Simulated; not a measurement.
Computed results, one entry a study.

```xyz
24
Lattice="2.889 0.000 0.000 0.000 2.889 0.000 0.000 0.000 64.948" Properties=species:S:1:pos:R:3 subject="Ag(100) / 6.0 Å vacuum / Ag(100): current against voltage" method="plane-wave DFT, PBE, PAW files; density and current solved under bias between two reservoirs (Landauer), atoms on ideal sites; PAW set soft_1 (and 2 further levels or steps)" program="unnamed code" settings_of_one_run="cutoff 420 eV, 7×7×1 k-mesh, Fermi-Dirac occupations, smearing width 0.1 eV, left face Ag(100), right face Ag(100), gap 6 A, plane to plane, PAW set soft 1" cost="2 runs, 22 min in all on 4 threads of Arm Neoverse V2, shared host (the runs of this entry)" notes="The program’s warnings: xc potential rough in thin density. On every other k-point the current differs by up to 9.6 % (at 2 V), a sign, though no proof, that the mesh serves." conductance_at_0_v="1.1e13 S/m²" current_density_at_0p3_v="3.22e12 A/m²" current_density_at_0p6_v="6.56e12 A/m²" current_density_at_1_v="1.14e13 A/m²" current_density_at_1p5_v="1.88e13 A/m²" current_density_at_2_v="2.74e13 A/m²" voltage_drop_at_2_v="1.97 V"
Ag    0.000    0.000    7.000
Ag    1.445    1.445    9.043
Ag    0.000    0.000   11.086
Ag    1.445    1.445   13.129
Ag    0.000    0.000   15.172
Ag    1.445    1.445   17.215
Ag    0.000    0.000   19.259
Ag    1.445    1.445   21.302
Ag    0.000    0.000   23.345
Ag    1.445    1.445   25.388
Ag    0.000    0.000   27.431
Ag    1.445    1.445   29.474
Ag    1.445    1.445   35.474
Ag    0.000    0.000   37.517
Ag    1.445    1.445   39.560
Ag    0.000    0.000   41.603
Ag    1.445    1.445   43.646
Ag    0.000    0.000   45.690
Ag    1.445    1.445   47.733
Ag    0.000    0.000   49.776
Ag    1.445    1.445   51.819
Ag    0.000    0.000   53.862
Ag    1.445    1.445   55.905
Ag    0.000    0.000   57.948
```

[Logs are printed without paths, hosts, clocks, repeated set-up lines and the standing remarks that a program may print on its own settings, such as how far it seeks lower states.]

[Hosts, paths, dates, database ids (printed as entryN), source tags and the programs' standing remarks are cut or masked in the printed files.]
